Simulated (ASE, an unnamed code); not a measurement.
# Settings and their price: random rock-salt alloy of TaC and ZrC (64 atoms)

The cell holds 64 atoms: 9 Zr, 32 C and 23 Ta. Cell: a = 9.048 Å, b = 9.048 Å, c = 9.048 Å, α = 90.0°, β = 90.0°, γ = 90.0°. It derives from TaC (rock-salt) and ZrC, repeated 2×2×2. Rock-salt TaC, 2 x 2 x 2 conventional cells, 9 of 32 Ta sites given to Zr at random (x = 0.281), lattice by Vegard's rule (a = 4.524 Å); not relaxed, displaced by a Gaussian of 0.02 Å.

Geometry: as built.

Reference run: Kohn-Sham DFT, PBE, PAW (set soft_2), plane waves (unnamed code), cutoff 420 eV, k-mesh 2×2×2, fermi-dirac smearing of 0.05 eV.

| Property | Result |
| --- | --- |
| r.m.s. force component | 0.4421 eV/Å |
| pressure | 2.677 GPa |
| spacing of highest filled and lowest empty level | 0.0076 eV |
| SCF cycles | 8 |
| time | 71 s on 4 threads of Intel Xeon 6975P-C (Granite Rapids), shared host |

Q: Estimate how much each variant changes the results, and its time and memory.
- cutoff 600 eV
- Γ point alone
- spin polarised
- dispersion D3(BJ)+ATM
- functional r2SCAN (500 eV)
- cutoff 200 eV

Differences are against the plane-wave reference (Kohn-Sham DFT, PBE, PAW (set soft_2), plane waves), whose r.m.s. force component is 0.442 eV/Å. Energies are set beside the reference only for runs with its functional, potentials and electron count. The program adds a Pulay correction for the finite basis to its stress, so pressure follows the cutoff otherwise than in a code without one. Times are for 4 threads of Intel Xeon 6975P-C (Granite Rapids), shared host. The reference's time includes ELF and grids, which some other runs skip.

| run | Δ force, r.m.s. (meV/Å) | share of r.m.s. force (%) | Δ energy (meV/atom) | Δ pressure (GPa) | cycles | time | host memory (GiB) |
| --- | --- | --- | --- | --- | --- | --- | --- |
| reference | - | - | - | - | 8 | 71 s | 5.1 |
| cutoff 600 eV | 0.397 | 0.0897 | -1.66 | -0.0149 | 8 | 1.8 min | 5.5 |
| Γ point alone | 229 | 51.9 | -46.0 | -2.29 | 8 | 7.8 s | 1.1 |
| spin polarised § | 0.027 | 0.0061 | 0 | 1.0e-4 | 15 | 2.3 min | 6.2 |
| dispersion D3(BJ)+ATM | 0.495 | 0.112 | - | -5.26 | 8 | 64 s | 5.1 |
| functional r2SCAN (500 eV) | 40.9 | 9.25 | - | -1.74 | 9 | 2 min | 7.2 |
| cutoff 200 eV | 45.7 | 10.3 | 1262 | -2.81 | 10 | 26 s | 2.2 |

§ No starting moments were typed, so this run doesn't test for magnetism.

Among the changes of functional, dispersion, potentials or spin set against this reference that can be judged, functional r2SCAN (500 eV) moves the forces most, by 41 meV/Å r.m.s. (9.3 %). Left aside, for changing more than the model or being in doubt: spin polarised (0.027 meV/Å). Among numerical settings the force difference runs from 0.40 meV/Å (cutoff 600 eV) to 229 meV/Å (Γ point alone). The electron count is odd and the run has no spin polarisation.

[Hosts, paths, dates, database ids (printed as entryN), source tags and the programs' standing remarks are cut or masked in the printed files.]
